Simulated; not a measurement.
Entries from a set of simulations; values are calculated unless marked as measured.

**I(V) of Pd(100) / 5.0 Å / 5 layers Ir(100) / 4.5 Å / Pd(100)**

The cell holds 31 atoms: 26 Pd and 5 Ir. Its edges and angles: a = 2.751 Å, b = 2.751 Å, c = 77.659 Å, α = 90.0°, β = 90.0°, γ = 90.0°. It derives from Pd and Ir. Regions: left lead, 13 atoms (13 Pd); right lead, 13 atoms (13 Pd); film, 5 atoms (5 Ir). Vacuum lies along c.

```yaml
method: plane-wave DFT, PBE, PAW files; density and current solved under bias between two reservoirs (Landauer), atoms on ideal sites; PAW set soft_1
program: unnamed code
settings_of_one_run: cutoff 420 eV, 7×7×1 k-mesh, Fermi-Dirac occupations, smearing width 0.1 eV, lead face Pd(100), film Ir(100), film layers 5, gap left 5 Å, gap right 4.5 Å, PAW set soft 1
cost: 2 runs, 46 min in all on 4 threads of Arm Neoverse V1, shared host (the runs of this entry)
notes: The program’s warnings: xc potential rough in thin density. On every other k-point the current without the probe differs by up to 9.2 % (at 0.5 V), a sign, though no proof, that the mesh serves. Spin-orbit coupling is left out, which matters for Ir.
conductance_at_0_v_with_the_probe: 5.9e13 S/m²
current_density_at_0p5_v_with_the_probe: 2.62e13 A/m²
voltage_drop_at_0p5_v_with_the_probe: 0.492 V
```

With the voltage probe the junction passes 2.6e13 A/m² at 0.5 V and has a conductance of 5.9e13 S/m² at 0 V. With 0.057 G0 per surface cell the junction lies between tunnelling and contact.

[Logs are printed without paths, hosts, clocks, repeated set-up lines and the standing remarks that a program may print on its own settings, such as how far it seeks lower states.]

[Hosts, paths, dates, database ids (printed as entryN), source tags and the programs' standing remarks are cut or masked in the printed files.]
